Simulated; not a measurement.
# Au wire along [110], 5 atoms a period: bands by functional and under strain

Wanted: the relaxed geometry and the bands of the Au wire along [110], 5 atoms a period.

Program: an electronic-structure code. Level of theory: DFT PBE, plane waves, PAW; relaxation of a wire's period, in the first sound run; inputs show where later runs differ. Results are calculated unless marked as measured.

### Step 1. Starting point

The cell holds 5 atoms: 5 Au. Cell: a = 10.960 Å, b = 11.212 Å, c = 2.942 Å, α = 90.0°, β = 90.0°, γ = 90.0°. Vacuum lies along a and b. The structure's axis is c.

### Step 2. Relaxation of atoms and period

Band widths follow the bond lengths, so the wire is relaxed first. The atoms and the third cell vector are free; the box across stays fixed as vacuum. A Fermi-Dirac smearing is set since the result may be a metal. The pressure printed is a third of the stress's trace over the whole box, vacuum included; only the stress along the axis is relaxed.

input.yaml

```yaml
crystal:
  lattice:
    - [10.96, 0.0, 0.0]
    - [0.0, 11.212, 0.0]
    - [0.0, 0.0, 2.9415642097]
  atoms:
    - { symbol: Au, position: [0.5, 0.696784366, 0.0] }
    - { symbol: Au, position: [0.5, 0.434425803, 0.0] }
    - { symbol: Au, position: [0.310218978, 0.565605085, 0.5] }
    - { symbol: Au, position: [0.689781022, 0.303246522, 0.5] }
    - { symbol: Au, position: [0.689781022, 0.565605085, 0.5] }
kpoints:
  mp_grid: { grid: [1, 1, 28] }
scf:
  occupations: { method: fermi_dirac, width: 0.05 }
hamiltonian:
  xc: pbe
relax:
  cell: { fix: [a, b, alpha, beta, gamma] }
  max_steps: 60
```

Started as:

```console
> dft run input.yaml --threads 8 --pin off --max-ram 16384MiB --backend cpu --events-out ev --progress --plain --runs-dir out
```

Numbers of over 12 decimals in the logs are rounded to 6 here.

The log of the run:

```text
Engine: dft, x86_64-unknown-linux-gnu
Pseudopotentials: kind: paw
Pseudopotential: Au, paw, valence charge 19, recommended cutoff 420 eV (normal), Au.paw
Functional definition: PBE
  parameter kappa = 0.804
  parameter beta = 0.066725
  exchange = pbe_x(kappa = kappa, mu = beta*pi^2/3)
  correlation = pbe_c(beta = beta)
Crystal: 5 atoms, lattice volume = 361.470 Å³
Basis set: ecut = 420 eV, 6993 PW (Γ), exchange–correlation on 150×150×40 points (8 copies of the dense FFT grid, shifted against one another)
Bands: 57, of which v1, the nominal top of the filled ones, is band 48 counted from 1 (47 counted from 0)
Symmetry: 2 space group operations
Space group: Pm (ITA 6), of the structure as read, at distance tolerance 7.1e-5 Å
k-points: 15 of 28
Non-local potential: Au, projectors of the file, l = 0: 3, l = 1: 2, l = 2: 2, l = 3: 1
PAW form: soft (Blöchl's): semilocal exchange-correlation on the pseudo side does not see the compensation charge
PAW one-centre angular grid: Au, 590 points (default); XC on 64 Gauss nodes
Initial density: superposition of atomic densities (neutral atoms: chi_scale 0, normalization atom), corrected by the library's trained network
Initial wavefunctions: pseudopotential atomic-orbital guess
Functional: x = pbe(κ = 0.804, μ = 0.219515), c = pbe(β = 0.066725)
SCF iter   1: F=—  HF=-65742.923692 eV  |F-HF|=—  |Δ(HF+E_count)|=         —  Δρ=2.11e-3  dr2=2.87e-2  ethr=1.77e-3  ⟨swp⟩=7.9  Hψ=3526  notcnv=0  defer=6
preconditioner: auto → LDOS  [metal: Δε(μ)=0.060 eV  Ē_g=6.933 eV  σ=0.050 eV  W_gap=0.27  n_scr=46 (ndim 8)  ℏωp=14.5 eV  f_vac=0.628  D(μ)=2.24/eV (n_scr^D=8)  β→1.0]
SCF iter   2: F=—  HF=-65742.933531 eV  |F-HF|=—  |Δ(HF+E_count)|=   9.84e-3  Δρ=1.62e-3  dr2=2.57e-2  ethr=3.03e-5  ⟨swp⟩=3.3  Hψ=2226  notcnv=0  defer=45
SCF iter   3: F=—  HF=-65742.928573 eV  |F-HF|=—  |Δ(HF+E_count)|=   4.96e-3  Δρ=5.34e-4  dr2=3.24e-3  ethr=2.70e-5  ⟨swp⟩=2.0  Hψ=1320  notcnv=0  defer=45
SCF iter   4: F=—  HF=-65742.928037 eV  |F-HF|=—  |Δ(HF+E_count)|=   5.35e-4  Δρ=1.28e-4  dr2=2.03e-4  ethr=3.41e-6  ⟨swp⟩=2.0  Hψ=1236  notcnv=0  defer=45
SCF iter   5: F=—  HF=-65742.928028 eV  |F-HF|=—  |Δ(HF+E_count)|=   9.05e-6  Δρ=5.94e-5  dr2=3.73e-5  ethr=2.14e-7  ⟨swp⟩=2.0  Hψ=1229  notcnv=0  defer=45
SCF iter   6: F=—  HF=-65742.927607 eV  |F-HF|=—  |Δ(HF+E_count)|=   4.22e-4  Δρ=2.25e-5  dr2=3.14e-6  ethr=3.93e-8  ⟨swp⟩=2.0  Hψ=1251  notcnv=0  defer=45
SCF iter   7: F=—  HF=-65742.927607 eV  |F-HF|=—  |Δ(HF+E_count)|=   6.16e-7  Δρ=7.59e-6  dr2=4.61e-7  ethr=3.31e-9  ⟨swp⟩=2.0  Hψ=1228  notcnv=0  defer=45
SCF iter   8: F=-65742.927607 eV  HF=-65742.927607 eV  |F-HF|=7.58e-9  |Δ(HF+E_count)|=   2.93e-8  Δρ=2.61e-6  dr2=3.03e-8  ethr=1.05e-10  ⟨swp⟩=5.0  Hψ=3118  notcnv=0
SCF 1 converged in 8 iterations: F = -65742.927607 eV  dr2 = 3.03e-8
  greatest PAW one-centre occupation: 1.000 electrons in one spin orbital (limit 2), on the Au atom at site 1 (counted from 0), in its partial waves of l = 0
relax step   1: F+E_penalty+E_count = -65742.92760735 eV  Δ(F+E_penalty+E_count) = +0.000e0 eV  max|allowed force component| = 8.209e-1 eV/Å  Δτ_max = 0.0000 Å  P = -2.256 GPa  Ω = 361.470 Å³  fix = [a, b, alpha, beta, gamma]  reactions: a -1.611, b -0.945 GPa; gamma -0.597 GPa/rad  (8 SCF iters, dr2 threshold 1.00e-7 eV, accepted)
Crystal: 5 atoms, lattice volume = 343.789 Å³
Basis set: ecut = 420 eV, 6757 PW (Γ), exchange–correlation on 150×150×40 points (8 copies of the dense FFT grid, shifted against one another)
Initial density: handed on by an earlier stage of this run
Initial wavefunctions: those handed on with the density
iter 1 solved again at ethr=1.48e-4 eV; its pass at ethr=3.10e-3 eV (dr2=1.40e-1 eV) is discarded
SCF iter   1: F=—  HF=-65743.360877 eV  |F-HF|=—  |Δ(HF+E_count)|=         —  Δρ=6.05e-3  dr2=1.42e-1  ethr=1.48e-4  ⟨swp⟩=2.5  Hψ=4373  notcnv=0
preconditioner: auto → LDOS  [metal: Δε(μ)=0.036 eV  Ē_g=7.436 eV  σ=0.050 eV  W_gap=0.17  n_scr=44 (ndim 8)  ℏωp=14.9 eV  f_vac=0.641  D(μ)=1.97/eV (n_scr^D=8)  β→1.0]
SCF iter   2: F=—  HF=-65743.373450 eV  |F-HF|=—  |Δ(HF+E_count)|=   1.26e-2  Δρ=5.88e-3  dr2=1.88e-1  ethr=1.48e-4  ⟨swp⟩=3.1  Hψ=1755  notcnv=0
SCF iter   3: F=—  HF=-65743.327313 eV  |F-HF|=—  |Δ(HF+E_count)|=   4.61e-2  Δρ=6.11e-4  dr2=1.28e-3  ethr=1.48e-4  ⟨swp⟩=2.2  Hψ=1479  notcnv=0  defer=34
SCF iter   4: F=—  HF=-65743.327372 eV  |F-HF|=—  |Δ(HF+E_count)|=   5.87e-5  Δρ=3.26e-4  dr2=7.96e-4  ethr=1.35e-6  ⟨swp⟩=3.1  Hψ=1810  notcnv=0  defer=36
SCF iter   5: F=—  HF=-65743.327213 eV  |F-HF|=—  |Δ(HF+E_count)|=   1.59e-4  Δρ=8.38e-5  dr2=2.03e-5  ethr=8.37e-7  ⟨swp⟩=2.0  Hψ=1229  notcnv=0  defer=36
SCF iter   6: F=—  HF=-65743.326841 eV  |F-HF|=—  |Δ(HF+E_count)|=   3.72e-4  Δρ=2.67e-5  dr2=2.33e-6  ethr=2.14e-8  ⟨swp⟩=2.9  Hψ=1517  notcnv=0  defer=36
SCF iter   7: F=-65743.326842 eV  HF=-65743.326842 eV  |F-HF|=1.00e-7  |Δ(HF+E_count)|=   9.02e-7  Δρ=7.88e-6  dr2=3.29e-7  ethr=5.26e-10  ⟨swp⟩=5.0  Hψ=3175  notcnv=0
SCF 2 converged in 7 iterations: F = -65743.326842 eV  dr2 = 3.29e-7
relax step   2: F+E_penalty+E_count = -65743.32684201 eV  Δ(F+E_penalty+E_count) = -3.992e-1 eV  max|allowed force component| = 7.297e-1 eV/Å  Δτ_max = 0.1789 Å  P = +0.658 GPa  Ω = 343.789 Å³  energy of the carried Pulay correction = +1.453e-3 eV  fix = [a, b, alpha, beta, gamma]  reactions: a +1.114, b +1.193 GPa; gamma +0.092 GPa/rad  (7 SCF iters, dr2 threshold 5.00e-7 eV, accepted)
Crystal: 5 atoms, lattice volume = 337.880 Å³
Basis set: ecut = 420 eV, 6633 PW (Γ), exchange–correlation on 150×150×40 points (8 copies of the dense FFT grid, shifted against one another)
iter 1 solved again at ethr=6.54e-5 eV; its pass at ethr=3.10e-3 eV (dr2=6.21e-2 eV) is discarded
SCF iter   1: F=—  HF=-65743.476963 eV  |F-HF|=—  |Δ(HF+E_count)|=         —  Δρ=4.17e-3  dr2=6.42e-2  ethr=6.54e-5  ⟨swp⟩=2.5  Hψ=4370  notcnv=0
preconditioner: auto → LDOS  [metal: Δε(μ)=0.053 eV  Ē_g=7.510 eV  σ=0.050 eV  W_gap=0.26  n_scr=44 (ndim 8)  ℏωp=15.0 eV  f_vac=0.634  D(μ)=2.39/eV (n_scr^D=10)  β→1.0]
SCF iter   2: F=—  HF=-65743.484347 eV  |F-HF|=—  |Δ(HF+E_count)|=   7.38e-3  Δρ=3.29e-3  dr2=8.95e-2  ethr=6.54e-5  ⟨swp⟩=2.6  Hψ=1668  notcnv=0
SCF iter   3: F=—  HF=-65743.460552 eV  |F-HF|=—  |Δ(HF+E_count)|=   2.38e-2  Δρ=5.34e-4  dr2=1.69e-3  ethr=6.54e-5  ⟨swp⟩=2.1  Hψ=1592  notcnv=0
SCF iter   4: F=—  HF=-65743.460310 eV  |F-HF|=—  |Δ(HF+E_count)|=   2.42e-4  Δρ=2.04e-4  dr2=2.55e-4  ethr=1.77e-6  ⟨swp⟩=2.0  Hψ=1376  notcnv=0  defer=19
[...]
relax step  17: F+E_penalty+E_count = -65743.52017262 eV  Δ(F+E_penalty+E_count) = -9.173e-4 eV  max|allowed force component| = 1.395e-2 eV/Å  Δτ_max = 0.0487 Å  P = -0.039 GPa  Ω = 335.056 Å³  energy of the carried Pulay correction = +2.199e-3 eV  fix = [a, b, alpha, beta, gamma]  reactions: a +0.003, b -0.103 GPa; gamma +0.001 GPa/rad  (7 SCF iters, dr2 threshold 1.20e-8 eV, accepted)
relax step  18: F+E_penalty+E_count = -65743.52146119 eV  Δ(F+E_penalty+E_count) = -1.289e-3 eV  max|allowed force component| = 1.252e-2 eV/Å  Δτ_max = 0.0731 Å  P = -0.038 GPa  Ω = 335.042 Å³  energy of the carried Pulay correction = +2.200e-3 eV  fix = [a, b, alpha, beta, gamma]  reactions: a +0.001, b -0.104 GPa; gamma -0.000 GPa/rad  (8 SCF iters, dr2 threshold 1.22e-8 eV, accepted)
relax step  19: F+E_penalty+E_count = -65743.52305848 eV  Δ(F+E_penalty+E_count) = -1.597e-3 eV  max|allowed force component| = 2.564e-2 eV/Å  Δτ_max = 0.1122 Å  P = -0.079 GPa  Ω = 335.027 Å³  energy of the carried Pulay correction = +2.201e-3 eV  fix = [a, b, alpha, beta, gamma]  reactions: a -0.021, b -0.170 GPa; gamma -0.006 GPa/rad  (8 SCF iters, dr2 threshold 9.80e-9 eV, accepted)
relax step  20: F+E_penalty+E_count = -65743.52449780 eV  Δ(F+E_penalty+E_count) = -1.439e-3 eV  max|allowed force component| = 4.365e-2 eV/Å  Δτ_max = 0.1650 Å  P = -0.117 GPa  Ω = 334.942 Å³  energy of the carried Pulay correction = +2.208e-3 eV  fix = [a, b, alpha, beta, gamma]  reactions: a -0.047, b -0.234 GPa; gamma -0.014 GPa/rad  (8 SCF iters, dr2 threshold 4.11e-8 eV, accepted)
relax step  21: F+E_penalty+E_count = -65743.52537230 eV  Δ(F+E_penalty+E_count) = -8.745e-4 eV  max|allowed force component| = 2.203e-2 eV/Å  Δτ_max = 0.0563 Å  P = -0.008 GPa  Ω = 334.846 Å³  energy of the carried Pulay correction = +2.217e-3 eV  fix = [a, b, alpha, beta, gamma]  reactions: a +0.035, b -0.113 GPa; gamma +0.001 GPa/rad  (7 SCF iters, dr2 threshold 1.19e-7 eV, accepted)
relax step  22: F+E_penalty+E_count = -65743.52578898 eV  Δ(F+E_penalty+E_count) = -4.167e-4 eV  max|allowed force component| = 2.482e-2 eV/Å  Δτ_max = 0.1230 Å  P = -0.081 GPa  Ω = 334.914 Å³  energy of the carried Pulay correction = +2.211e-3 eV  fix = [a, b, alpha, beta, gamma]  reactions: a -0.021, b -0.195 GPa; gamma -0.001 GPa/rad  (8 SCF iters, dr2 threshold 3.03e-8 eV, accepted)
relax step  23: F+E_penalty+E_count = -65743.52592043 eV  Δ(F+E_penalty+E_count) = -1.315e-4 eV  max|allowed force component| = 2.116e-2 eV/Å  Δτ_max = 0.0299 Å  P = -0.027 GPa  Ω = 335.171 Å³  energy of the carried Pulay correction = +2.189e-3 eV  fix = [a, b, alpha, beta, gamma]  reactions: a +0.015, b -0.093 GPa; gamma +0.003 GPa/rad  (7 SCF iters, dr2 threshold 3.85e-8 eV, accepted)
relax step  24: F+E_penalty+E_count = -65743.52604491 eV  Δ(F+E_penalty+E_count) = -1.245e-4 eV  max|allowed force component| = 5.886e-3 eV/Å  Δτ_max = 0.0365 Å  P = -0.043 GPa  Ω = 335.195 Å³  energy of the carried Pulay correction = +2.187e-3 eV  fix = [a, b, alpha, beta, gamma]  reactions: a +0.009, b -0.115 GPa; gamma -0.005 GPa/rad  (7 SCF iters, dr2 threshold 2.80e-8 eV, accepted)
relax step  25: F+E_penalty+E_count = -65743.52608645 eV  Δ(F+E_penalty+E_count) = -4.154e-5 eV  max|allowed force component| = 9.025e-3 eV/Å  Δτ_max = 0.0237 Å  P = -0.046 GPa  Ω = 335.147 Å³  energy of the carried Pulay correction = +2.191e-3 eV  fix = [a, b, alpha, beta, gamma]  reactions: a +0.010, b -0.128 GPa; gamma -0.001 GPa/rad  (9 SCF iters, accepted)
Initial wavefunctions: pseudopotential atomic-orbital guess (no wavefunctions were taken with the density)
iter 1 solved again at ethr=1.30e-6 eV; its pass at ethr=3.10e-3 eV (dr2=1.24e-3 eV) is discarded
SCF iter   1: F=—  HF=-65743.524008 eV  |F-HF|=—  |Δ(HF+E_count)|=         —  Δρ=1.23e-4  dr2=7.83e-6  ethr=1.30e-6  ⟨swp⟩=3.5  Hψ=5831  notcnv=0
SCF iter   2: F=—  HF=-65743.523564 eV  |F-HF|=—  |Δ(HF+E_count)|=   4.43e-4  Δρ=2.99e-5  dr2=1.91e-6  ethr=8.24e-9  ⟨swp⟩=2.5  Hψ=1618  notcnv=0
SCF iter   3: F=—  HF=-65743.523564 eV  |F-HF|=—  |Δ(HF+E_count)|=   5.05e-7  Δρ=1.48e-5  dr2=7.16e-7  ethr=2.01e-9  ⟨swp⟩=2.0  Hψ=1569  notcnv=0
SCF iter   4: F=—  HF=-65743.523563 eV  |F-HF|=—  |Δ(HF+E_count)|=   1.88e-7  Δρ=3.84e-6  dr2=4.77e-8  ethr=7.54e-10  ⟨swp⟩=2.0  Hψ=1245  notcnv=0
SCF iter   5: F=—  HF=-65743.523563 eV  |F-HF|=—  |Δ(HF+E_count)|=   1.27e-8  Δρ=9.77e-7  dr2=5.81e-9  ethr=5.02e-11  ⟨swp⟩=2.9  Hψ=1600  notcnv=0
SCF iter   6: F=—  HF=-65743.523563 eV  |F-HF|=—  |Δ(HF+E_count)|=   1.46e-9  Δρ=2.88e-7  dr2=2.96e-10  ethr=6.12e-12  ⟨swp⟩=2.0  Hψ=1265  notcnv=0
SCF iter   7: F=-65743.523563 eV  HF=-65743.523563 eV  |F-HF|=1.46e-11  |Δ(HF+E_count)|=  4.37e-11  Δρ=5.39e-8  dr2=6.54e-12  ethr=1.00e-12  ⟨swp⟩=5.2  Hψ=3227  notcnv=0
SCF 26 converged in 7 iterations: F = -65743.523563 eV  dr2 = 6.54e-12
relax step  26: F+E_penalty+E_count = -65743.52356348 eV  Δ(F+E_penalty+E_count) = +2.523e-3 eV  max|allowed force component| = 8.855e-3 eV/Å  Δτ_max = 0.0000 Å  P = -0.044 GPa  Ω = 335.147 Å³  fix = [a, b, alpha, beta, gamma]  reactions: a +0.010, b -0.126 GPa; gamma -0.001 GPa/rad  stress off target by 1.72e-2 GPa on what of the cell is left free  SCF on the basis re-selected at this cell (its energy is not comparable with the rows above)  (7 SCF iters)
basis re-selected at this cell: Δ(F+E_penalty+E_count) = +2.523e-3 eV, ΔP = +0.001 GPa vs the last step (what re-selecting the basis moved, of the pressure what is left beyond the Pulay correction that the steps carried, after the strain that the cell walked since its last selection, with what the two solves' SCF thresholds leave and, on support functions, any second-order correction that the steps lacked; it is no m [...]
SCF converged after 7 iterations
Free energy (F): -65743.523563 eV
Harris-Foulkes:  -65743.523563 eV  (|F-HF|=1.46e-11)
Internal energy: -65743.506938 eV  (E = F + TS)
E sigma→0 (E₀):  -65743.515251 eV
Entropy (-TS):   -0.016626 eV (-3.325 meV/atom)
Fermi energy:    1.303137 eV
--- Per-component energies (eV) ---
  E_band       = -2783.569291
  E_kinetic    = 3024.320580
  E_local      = -43111.353542  (includes V_loc(G=0)·N_el)
  E_nonlocal   = 372.871692
  E_hartree    = 20056.018951
  E_xc         = -1134.710884
  E_vxc        = -1368.199308  (∫ρ·V_xc dr)
  E_paw        = -48536.248691  (= ΣΔE_a)
  E_vpaw       = -1813.253810  (= ΣTr[D̂ρ^β])
  E_aug_tail   = 0.007133  (compensation charges beyond the density's cutoff)
  E_ewald      = 3585.587823
  E_smearing   = -0.016626  (= −TS)
  E_closure    = 0.000000  (closes the sum)
  Σ components = -65743.523563   (vs F -65743.523563, Δ=0.00e0)
--- Forces (eV/Å), atoms counted from 1 ---
  atom   1  Au    -0.00381687    -0.00345341    -0.00000000
  atom   2  Au     0.00351571     0.00849218     0.00000000
  atom   3  Au     0.00522183    -0.00885517     0.00000000
  atom   4  Au    -0.00170395     0.00419733    -0.00000000
  atom   5  Au    -0.00321658    -0.00038004    -0.00000000
  max |Σ_I F_I| component: 8.92e-7 eV/Å
--- Stress (GPa, compression-positive) ---
        0.009721       0.000861      -0.000000
        0.000861      -0.126061       0.000000
       -0.000000       0.000000      -0.017154
  P = ⅓ Tr σ = -0.0445 GPa (-0.445 kbar)
--- Relaxed structure (25 steps of the walk, 22 accepted, 1 SCFs on fresh bases) ---
  F+E_penalty+E_count = -65743.52356348 eV   max|allowed force component| = 8.855e-3 eV/Å   (the final SCF, on the basis selected at the relaxed cell)
  cell:  # Å, volume = 335.1468 Å³
    - [10.96, 0, 0.0]
    - [0, 11.212, 0.0]
    - [0.0, 0.0, 2.727353]
  atoms:
    - { symbol: Au, position: [0.624376, 0.709711, 0.0] }
    - { symbol: Au, position: [0.431381, 0.441726, 0.0] }
    - { symbol: Au, position: [0.401403, 0.658587, 0.5] }
    - { symbol: Au, position: [0.562424, 0.261919, 0.5] }
    - { symbol: Au, position: [0.670197, 0.493724, 0.5] }
```

Wall time 29 s (8 threads of AMD EPYC 9R45, shared host); peak memory 1.2 GiB; 3.6 min of CPU time.

Step by step (22 of 26):

| step | energy less that of the first step (eV) | largest force component (eV/Å) | pressure (GPa) | volume (Å³) |
| --- | --- | --- | --- | --- |
| 1 | 0.0000 | 0.8209 | -2.26 | 361.47 |
| 2 | -0.3992 | 0.7297 | 0.66 | 343.79 |
| 3 | -0.5323 | 0.1852 | 0.10 | 337.88 |
| 5 | -0.5699 | 0.1191 | -0.06 | 334.10 |
| 6 | -0.5751 | 0.0190 | 0.02 | 334.72 |
| 7 | -0.5758 | 0.0054 | 0.02 | 335.05 |
| 8 | -0.5764 | 0.0203 | 0.00 | 335.22 |
| 9 | -0.5773 | 0.0665 | -0.10 | 335.54 |
| 11 | -0.5837 | 0.0467 | -0.11 | 335.33 |
| 12 | -0.5855 | 0.1606 | -0.01 | 334.98 |
| 13 | -0.5793 | 0.3067 | -0.12 | 335.17 |
| 14 | -0.5904 | 0.0352 | 0.05 | 334.92 |
| 15 | -0.5893 | 0.1067 | -0.27 | 335.15 |
| 16 | -0.5916 | 0.0138 | -0.02 | 335.04 |
| 18 | -0.5939 | 0.0125 | -0.04 | 335.04 |
| 19 | -0.5955 | 0.0256 | -0.08 | 335.03 |
| 20 | -0.5969 | 0.0437 | -0.12 | 334.94 |
| 21 | -0.5978 | 0.0220 | -0.01 | 334.85 |
| 22 | -0.5982 | 0.0248 | -0.08 | 334.91 |
| 24 | -0.5984 | 0.0059 | -0.04 | 335.19 |
| 25 | -0.5985 | 0.0090 | -0.05 | 335.15 |
| 26* | -0.5960 | 0.0089 | -0.04 | 335.15 |

Relaxation steps marked * repeat the geometry before them on a plane-wave basis chosen anew for their cell, so energy and pressure can jump there. Other such steps can lie between the rows shown. Relaxation steps 5, 13, 15 were tried and not accepted.

The run keeps the 2 symmetry operations that it works with, so distortions that break them were not tested.

| cell as run | before | after | change |
| --- | --- | --- | --- |
| c (Å) | 2.942 | 2.727 | -7.3 % |

The atoms that moved most (Å, along periodic axes as changes of fractional coordinates times the final cell, across vacuum about the mean position):

| atom | dx | dy | dz | length |
| --- | --- | --- | --- | --- |
| Au4 | -1.396 | -0.463 | 0.000 | 1.471 |
| Au3 | 0.999 | 1.043 | 0.000 | 1.444 |
| Au1 | 1.363 | 0.145 | 0.000 | 1.371 |
| Au5 | -0.215 | -0.806 | 0.000 | 0.834 |
| Au2 | -0.752 | 0.082 | 0.000 | 0.757 |

The relaxed structure:

```xyz
5
Lattice="10.9600 0.0000 0.0000 0.0000 11.2120 0.0000 0.0000 0.0000 2.7274" Properties=species:S:1:pos:R:3
Au    6.8432    7.9573    0.0000
Au    4.7279    4.9526    0.0000
Au    4.3994    7.3841    1.3637
Au    6.1642    2.9366    1.3637
Au    7.3454    5.5356    1.3637
```

Numbers from this step:

* energy at zero smearing: -65743.5153 eV
* cell length along the wire: 2.727 Å

The cell's length comes to 2.727 Å with spin left out. 1 contact a cell pass between under 1.1 and over 1.27 times the sum of covalent radii, so the wire has rearranged from the shape that names it.

(Continued in part 2 of 3.)

[Logs are printed without paths, hosts, clocks, repeated set-up lines and the standing remarks that a program may print on its own settings, such as how far it seeks lower states.]

[Hosts, paths, dates, database ids (printed as entryN), source tags and the programs' standing remarks are cut or masked in the printed files.]
